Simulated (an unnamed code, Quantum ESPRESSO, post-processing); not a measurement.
# Al2O2, 1 layer in a field-effect set-up, part 5 of 7

How rigid are the bands of Al2O2, 1 layer under field-effect doping?

Quantum ESPRESSO 7.5; plane-wave DFT, PBE, GBRV ultrasoft pseudopotentials; geometry by the unnamed code with PAW datasets.

So far. Step 7 (Ground state: charge -0.0152 e against a gate): The run needed 12 iterations to bring the estimated error under 1e-07 Ry. Step 8 (Density by pp.x): The density integrates to 18.015 electrons, as the 18.02 of the input ask.

### 11. Self-consistent run: charge -0.0456 e against a gate

g2.in reads:

```
&control
  prefix = 'g2'
  outdir = './out'
  pseudo_dir = './pseudo'
  calculation = 'scf'
  tprnfor = .true.
  tefield = .true.
  dipfield = .true.
  gate = .true.
/
&system
  ibrav = 0
  nat = 4
  ntyp = 2
  ecutwfc = 40
  ecutrho = 200
  occupations = 'smearing'
  smearing = 'fd'
  degauss = 0.004
  edir = 3
  emaxpos = 0.210468
  eopreg = 0.01
  eamp = 0.0
  zgate = 0.222468
  block = .true.
  block_1 = 0.145755
  block_2 = 0.299181
  block_height = 2.0
  tot_charge = -0.0456
  nbnd = 15
/
&electrons
  conv_thr = 1e-07
  mixing_beta = 0.4
  electron_maxstep = 120
  mixing_mode = 'local-TF'
  startingpot = 'file'
/
ATOMIC_SPECIES
  O   15.9990  o_pbe_v1.2.uspp.F.UPF
  Al  26.9815  al_pbe_v1.uspp.F.UPF
CELL_PARAMETERS angstrom
  2.96592489609764 0.00000000000000 0.00000000000000
  -1.48296244804882 2.56856630573727 0.00000000000000
  0.00000000000000 0.00000000000000 26.07114263470000
ATOMIC_POSITIONS crystal
  O   0.333333333333 0.666666666667 0.424304947849
  Al  -0.000000000000 -0.000000000000 0.449719284111
  Al  0.000000000000 -0.000000000000 0.550280710080
  O   0.333333333333 0.666666666667 0.575695057960
K_POINTS automatic
  12 12 1 0 0 0
```

Run with:

```bash
> cp -r out/g1.save out/g2.save
> OMP_NUM_THREADS=1 mpirun -n 2 pw.x -nk 2 -in g2.in > g2.out
```

What it wrote:

```text
[banner, memory and clock lines left out]
Program PWSCF v.7.5 starts
[...]
Message from routine setup:
[...]
number of electrons       =        18.05
     number of Kohn-Sham states=           15
     kinetic-energy cutoff     =      40.0000  Ry
     charge density cutoff     =     200.0000  Ry
[...]
number of k points=    19  Fermi-Dirac smearing, width (Ry)=  0.0040
[...]
Dense  grid:    64217 G-vectors     FFT dimensions: (  25,  25, 225)
[...]
The initial density is read from file :
[...]
negative rho (up, down):  4.863E-04 0.000E+00
[...]
Starting wfcs are   16 randomized atomic wfcs
[...]
negative rho (up, down):  1.067E-03 0.000E+00
[...]
estimated scf accuracy    <       0.02197401 Ry
[...]
negative rho (up, down):  4.216E-03 0.000E+00
[...]
estimated scf accuracy    <       0.01499807 Ry
[...]
negative rho (up, down):  6.269E-03 0.000E+00
[...]
estimated scf accuracy    <       0.00366347 Ry
[...]
negative rho (up, down):  5.023E-03 0.000E+00
[...]
estimated scf accuracy    <       0.00046065 Ry
[...]
negative rho (up, down):  3.956E-03 0.000E+00
[...]
estimated scf accuracy    <       0.00021702 Ry
[...]
negative rho (up, down):  2.079E-03 0.000E+00
[...]
estimated scf accuracy    <       0.00006308 Ry
[...]
negative rho (up, down):  1.205E-03 0.000E+00
[...]
estimated scf accuracy    <       0.00010622 Ry
[...]
negative rho (up, down):  8.972E-04 0.000E+00
[...]
estimated scf accuracy    <       0.00001436 Ry
[...]
negative rho (up, down):  9.124E-04 0.000E+00
[...]
estimated scf accuracy    <       0.00001025 Ry
[...]
negative rho (up, down):  6.860E-04 0.000E+00
[...]
estimated scf accuracy    <       0.00000203 Ry
[...]
negative rho (up, down):  5.792E-04 0.000E+00
[...]
estimated scf accuracy    <       0.00000091 Ry
[...]
negative rho (up, down):  4.939E-04 0.000E+00
[...]
Total length         48.7746 bohr
[...]
estimated scf accuracy    <       0.00000018 Ry
[...]
negative rho (up, down):  4.793E-04 0.000E+00
[...]
Computed dipole along edir(3) :
[...]
Dipole               -0.4143 Ry au,         -1.0530 Debye
        Dipole field         -0.0039 Ry au,
        Potential amp.        0.3789 Ry
        Total length         48.7746 bohr
[...]
the Fermi energy is    -0.1136 ev
!    total energy              =     -81.49538804 Ry
     estimated scf accuracy    <       0.00000003 Ry
     smearing contrib. (-TS)   =      -0.00025997 Ry
     internal energy E=F+TS    =     -81.49512807 Ry
[...]
one-electron contribution =    -733.48769290 Ry
     hartree contribution      =     372.48152403 Ry
     xc contribution           =     -23.49623167 Ry
     ewald contribution        =     306.65600609 Ry
     electric field correction =       0.00160919 Ry
     gate field correction     =      -3.65034280 Ry
     convergence has been achieved in  13 iterations
     negative rho (up, down):  4.793E-04 0.000E+00
[...]
Total force =     0.032585     Total SCF correction =     0.000153
[...]
```

This step gave:

| Item | Value |
| --- | --- |
| Fermi energy | -0.1136 eV |

### 12. Valence density

g2.rho.in reads:

```
&inputpp
  prefix = 'g2'
  outdir = './out'
  filplot = 'g2.rho.dat'
  plot_num = 0
/
```

Run with:

```bash
> OMP_NUM_THREADS=1 mpirun -n 2 pp.x -in g2.rho.in > g2.rho.out
```

This step gave:

| Quantity | Value |
| --- | --- |
| electrons by integration | 18.05 e |

### 13. Electrostatic potential

The vacuum level is read from the electrostatic potential (plot_num = 11), averaged over planes.

g2.pot.in reads:

```
&inputpp
  prefix = 'g2'
  outdir = './out'
  filplot = 'g2.pot.dat'
  plot_num = 11
/
```

Run with:

```bash
> OMP_NUM_THREADS=1 mpirun -n 2 pp.x -in g2.pot.in > g2.pot.out
```

### 14. Bands along a path: charge -0.0456 e against a gate

g2.bands.in reads:

```
&control
  prefix = 'g2.bands'
  outdir = './out'
  pseudo_dir = './pseudo'
  calculation = 'bands'
  tefield = .true.
  dipfield = .true.
  gate = .true.
/
&system
  ibrav = 0
  nat = 4
  ntyp = 2
  ecutwfc = 40
  ecutrho = 200
  occupations = 'smearing'
  smearing = 'fd'
  degauss = 0.004
  edir = 3
  emaxpos = 0.210468
  eopreg = 0.01
  eamp = 0.0
  zgate = 0.222468
  block = .true.
  block_1 = 0.145755
  block_2 = 0.299181
  block_height = 2.0
  tot_charge = -0.0456
  nbnd = 15
/
&electrons
  conv_thr = 1e-07
  mixing_beta = 0.4
  electron_maxstep = 120
  mixing_mode = 'local-TF'
/
ATOMIC_SPECIES
  O   15.9990  o_pbe_v1.2.uspp.F.UPF
  Al  26.9815  al_pbe_v1.uspp.F.UPF
CELL_PARAMETERS angstrom
  2.96592489609764 0.00000000000000 0.00000000000000
  -1.48296244804882 2.56856630573727 0.00000000000000
  0.00000000000000 0.00000000000000 26.07114263470000
ATOMIC_POSITIONS crystal
  O   0.333333333333 0.666666666667 0.424304947849
  Al  -0.000000000000 -0.000000000000 0.449719284111
  Al  0.000000000000 -0.000000000000 0.550280710080
  O   0.333333333333 0.666666666667 0.575695057960
K_POINTS crystal_b
4
  0.0000000000 0.0000000000 0.0000000000 14
  0.5000000000 0.0000000000 0.0000000000 14
  0.3333333333 0.3333333333 0.0000000000 14
  0.0000000000 0.0000000000 0.0000000000 1
```

Run with:

```bash
> cp -r out/g2.save out/g2.bands.save
> cp out/g2.xml out/g2.bands.xml
> OMP_NUM_THREADS=1 mpirun -n 2 pw.x -nk 2 -in g2.bands.in > g2.bands.out
```

What it wrote:

```text
[banner, memory and clock lines left out]
Program PWSCF v.7.5 starts
[citation notice left out]

[...]
Message from routine setup:
[...]
bravais-lattice index     =            0
     lattice parameter (alat)  =       5.6048  a.u.
     unit-cell volume          =    1340.3172 (a.u.)^3
     number of atoms/cell      =            4
     number of atomic types    =            2
     number of electrons       =        18.05
     number of Kohn-Sham states=           15
     kinetic-energy cutoff     =      40.0000  Ry
     charge density cutoff     =     200.0000  Ry
     Exchange-correlation= SLA  PW   PBE  PBE
                           (   1   4   3   4   0   0   0)

[...]
PseudoPot. # 1 for O  read from file:
     ./pseudo/o_pbe_v1.2.uspp.F.UPF
     Pseudo is Ultrasoft + core correction, Zval =  6.0
     Generated by new atomic code, or converted to UPF format
     Using radial grid of  737 points,  5 beta functions with:
                l(1) =   0
                l(2) =   0
                l(3) =   1
                l(4) =   1
                l(5) =   2
     Q(r) pseudized with  8 coefficients,  rinner =    0.900   0.900   0.900
                                                       0.900   0.900

     PseudoPot. # 2 for Al read from file:
     ./pseudo/al_pbe_v1.uspp.F.UPF
     Pseudo is Ultrasoft + core correction, Zval =  3.0
     Generated by new atomic code, or converted to UPF format
     Using radial grid of  893 points,  3 beta functions with:
                l(1) =   0
                l(2) =   1
                l(3) =   2
     Q(r) pseudized with  8 coefficients,  rinner =    0.900   0.900   0.900
                                                       0.900   0.900

     atomic species   valence    mass     pseudopotential
     O                 6.00    15.99900     O ( 1.00)
     Al                3.00    26.98150     Al( 1.00)

      6 Sym. Ops. (no inversion) found

                                    s                        frac. trans.

      isym =  1     identity

 cryst.   s( 1) = (     1          0          0      )
                  (     0          1          0      )
                  (     0          0          1      )

 cart.    s( 1) = (  1.0000000 -0.0000000  0.0000000 )
                  (  0.0000000  1.0000000  0.0000000 )
                  (  0.0000000  0.0000000  1.0000000 )

      isym =  2     120 deg rotation - cryst. axis [0,0,1]

 cryst.   s( 2) = (     0          1          0      )
                  (    -1         -1          0      )
                  (     0          0          1      )

 cart.    s( 2) = ( -0.5000000 -0.8660254  0.0000000 )
                  (  0.8660254 -0.5000000  0.0000000 )
                  (  0.0000000  0.0000000  1.0000000 )

      isym =  3     120 deg rotation - cryst. axis [0,0,-1]

 cryst.   s( 3) = (    -1         -1          0      )
                  (     1          0          0      )
                  (     0          0          1      )

 cart.    s( 3) = ( -0.5000000  0.8660254  0.0000000 )
                  ( -0.8660254 -0.5000000  0.0000000 )
                  (  0.0000000  0.0000000  1.0000000 )

      isym =  4     inv. 180 deg rotation - cart. axis [1,0,0]

 cryst.   s( 4) = (    -1          0          0      )
                  (     1          1          0      )
                  (     0          0          1      )

 cart.    s( 4) = ( -1.0000000  0.0000000  0.0000000 )
                  (  0.0000000  1.0000000  0.0000000 )
                  (  0.0000000  0.0000000  1.0000000 )

      isym =  5     inv. 180 deg rotation - cryst. axis [0,1,0]

 cryst.   s( 5) = (     1          1          0      )
                  (     0         -1          0      )
                  (     0          0          1      )

 cart.    s( 5) = (  0.5000000  0.8660254  0.0000000 )
                  (  0.8660254 -0.5000000  0.0000000 )
                  (  0.0000000  0.0000000  1.0000000 )

      isym =  6     inv. 180 deg rotation - cryst. axis [1,1,0]

 cryst.   s( 6) = (     0         -1          0      )
                  (    -1          0          0      )
                  (     0          0          1      )

 cart.    s( 6) = (  0.5000000 -0.8660254  0.0000000 )
                  ( -0.8660254 -0.5000000  0.0000000 )
                  (  0.0000000  0.0000000  1.0000000 )

[...]
number of k points=    43  Fermi-Dirac smearing, width (Ry)=  0.0040
[...]
Dense  grid:    64217 G-vectors     FFT dimensions: (  25,  25, 225)

     Smooth grid:    45895 G-vectors     FFT dimensions: (  24,  24, 200)

     Adding charged plate to compensate the charge of the system - add_gatefield
     see PRB 89, 245406 (2014), works only for 2D systems perpendicular to z
                                i.e. 3rd lattice vector is (0,0,c)

        prefactor of the potential in [Ha a.u.]:    -0.010532
               position of the gate within cell:     0.22247
         ion-gate + gate-gate contribution to the total energy:    -3.650343
                         gate-gate contribution:     0.003943

        Adding potential to prevent charge spilling into region of the gate
        Potential is linearly increased and decreased within the first/last eopreg of block_size
        block_size =  0.15343 in units of unit cell length
        block_height =  2.00000 in Ry

     The potential is recalculated from file :
     ./out/g2.bands.save/charge-density

     negative rho (up, down):  4.793E-04 0.000E+00

     Adding external electric field

     Computed dipole along edir(3) :
        Elec. dipole         -1.7980 Ry au,         -4.5701 Debye
        Ion. dipole          -1.8019 Ry au,         -4.5799 Debye
        Dipole               -0.4143 Ry au,         -1.0530 Debye
        Dipole field         -0.0039 Ry au,

        Potential amp.        0.3789 Ry
        Total length         48.7746 bohr

     Starting wfcs are   16 randomized atomic wfcs

     Band Structure Calculation
     Davidson diagonalization with overlap

     Computing kpt #:     1  of    22 on this pool

     Computing kpt #:     2  of    22 on this pool

     Computing kpt #:     3  of    22 on this pool

     Computing kpt #:     4  of    22 on this pool

     Computing kpt #:     5  of    22 on this pool

     Computing kpt #:     6  of    22 on this pool

     Computing kpt #:     7  of    22 on this pool

     Computing kpt #:     8  of    22 on this pool

     Computing kpt #:     9  of    22 on this pool

     Computing kpt #:    10  of    22 on this pool

     Computing kpt #:    11  of    22 on this pool

     Computing kpt #:    12  of    22 on this pool

     Computing kpt #:    13  of    22 on this pool

     Computing kpt #:    14  of    22 on this pool

     Computing kpt #:    15  of    22 on this pool

     Computing kpt #:    16  of    22 on this pool

     Computing kpt #:    17  of    22 on this pool

     Computing kpt #:    18  of    22 on this pool

     Computing kpt #:    19  of    22 on this pool

     Computing kpt #:    20  of    22 on this pool

     Computing kpt #:    21  of    22 on this pool

     Computing kpt #:    22  of    22 on this pool

     ethr =  5.54E-10,  avg # of iterations = 51.8

     End of band structure calculation

          k = 0.0000 0.0000 0.0000 (  5775 PWs)   bands (ev):

   -22.3138 -21.9732  -9.0784  -7.0303  -6.2773  -6.2773  -5.9399  -5.9399
    -3.9826   0.0147   2.0929   3.0902   3.4245   3.7918   4.3423

          k = 0.0357 0.0206 0.0000 (  5759 PWs)   bands (ev):

   -22.3037 -21.9632  -9.0614  -7.0188  -6.3423  -6.2867  -6.0038  -5.9493
    -3.9474   0.0792   2.1278   3.1172   3.4509   3.8269   4.3731

[...]
```

This step gave:

| Property | Result |
| --- | --- |
| valence top, on the run's zero | -1.488 eV |
| conduction bottom, on the run's zero | -0.2019 eV |
| gap by band count | 1.286 eV |

Band numbers count within the set of bands kept for display. Electronic bands along the path, in eV, zero at the Fermi level; # counts the bands kept:

```csv
point,#3,#4,#5,#6,#7,#8,#9,#10
Γ,-6.16,-5.83,-5.83,-3.87,0.13,2.21,3.20,3.54
halfway,-6.52,-6.35,-6.18,-3.03,2.14,3.06,4.10,4.41
M,-6.51,-6.41,-5.70,-2.22,-0.09,3.04,5.40,5.58
halfway,-7.25,-6.26,-5.63,-1.92,0.22,3.74,4.45,5.98
K,-8.41,-6.11,-5.54,-1.37,0.16,3.04,4.41,6.54
halfway,-6.87,-6.53,-6.20,-2.85,2.69,3.41,3.80,4.56
Γ,-6.16,-5.83,-5.83,-3.87,0.13,2.21,3.20,3.54
```

An edge by band count lies at the Fermi level or within reach of the smearing, so that band is partly filled.

Along this path the valence top lies at K and the conduction bottom at M.

### 15. Induced charge

The planar mean oscillates, so the rows of the table below give means over windows of 0.5 Å about each position, cut where the curve ends. Its maxima inside the range that stand out by 2 % of the span (Å: e/Å³): 10.31: 0.00406, 11.24: 0.00166, 12.51: 0.00203, 14.48: 2.5e-4. Its minima: 10.89: 5.1e-4, 11.70: -0.00136, 13.67: -4.2e-4, 15.06: -1.5e-4.

Table of planar mean by z; means over each step:

```csv
z (Å),planar mean (e/Å³)
6.0,-1.5e-7
6.5,-6.2e-7
7.0,-2.3e-6
7.5,-2.8e-6
8.0,3.7e-5
8.5,1.8e-4
9.0,5.6e-4
9.5,0.00148
10.0,0.00316
10.5,0.00327
11.0,0.00105
11.5,-1.3e-4
12.0,-2.9e-4
12.5,0.00180
13.0,0.00109
13.5,-1.9e-4
14.0,-1.6e-4
14.5,1.7e-4
15.0,-3.4e-5
15.5,-1.2e-6
16.0,-3.5e-6
16.5,-5.1e-6
17.0,-3.0e-6
17.5,-1.2e-6
18.0,-3.8e-7
```

Running integral, electrons below z against z:

z (Å), running integral, electrons below z (e/Å²) and a bar from the least value:
```
      6.5    0.00000 
      7.0    0.00000 
      7.5    0.00000 
      8.0    0.00000 
      8.5    0.00006 
      9.0    0.00024 #
      9.5    0.00075 ####
     10.0    0.00199 ##########
     10.5    0.00389 ###################
     11.0    0.00459 #######################
     11.5    0.00503 #########################
     12.0    0.00454 ######################
     12.5    0.00518 ##########################
     13.0    0.00599 ##############################
     13.5    0.00608 ##############################
     14.0    0.00594 #############################
     14.5    0.00597 #############################
     15.0    0.00601 ##############################
     15.5    0.00599 ##############################
     16.0    0.00599 ##############################
     16.5    0.00599 ##############################
     17.0    0.00599 ##############################
     17.5    0.00599 ##############################
     18.0    0.00599 ##############################
     18.5    0.00599 ##############################
     19.0    0.00599 ##############################
     19.5    0.00599 ##############################
     20.0    0.00599 ##############################
     20.5    0.00599 ##############################
     21.0    0.00599 ##############################
     21.5    0.00599 ##############################
     22.0    0.00599 ##############################
     22.5    0.00599 ##############################
     23.0    0.00599 ##############################
     23.5    0.00599 ##############################
     24.0    0.00599 ##############################
     24.5    0.00599 ##############################
     25.0    0.00599 ##############################
     25.5    0.00599 ##############################
```

(Continued in part 6 of 7.)

[Logs are printed without paths, hosts, clocks, repeated set-up lines and the standing remarks that a program may print on its own settings, such as how far it seeks lower states.]

[Hosts, paths, dates, database ids (printed as entryN), source tags and the programs' standing remarks are cut or masked in the printed files.]

[Maps of the electrostatic potential energy from the unnamed code leave out the sawtooth potential of an applied field or a dipole correction, so their vacuum need not be flat; planar profiles and work functions include it.]
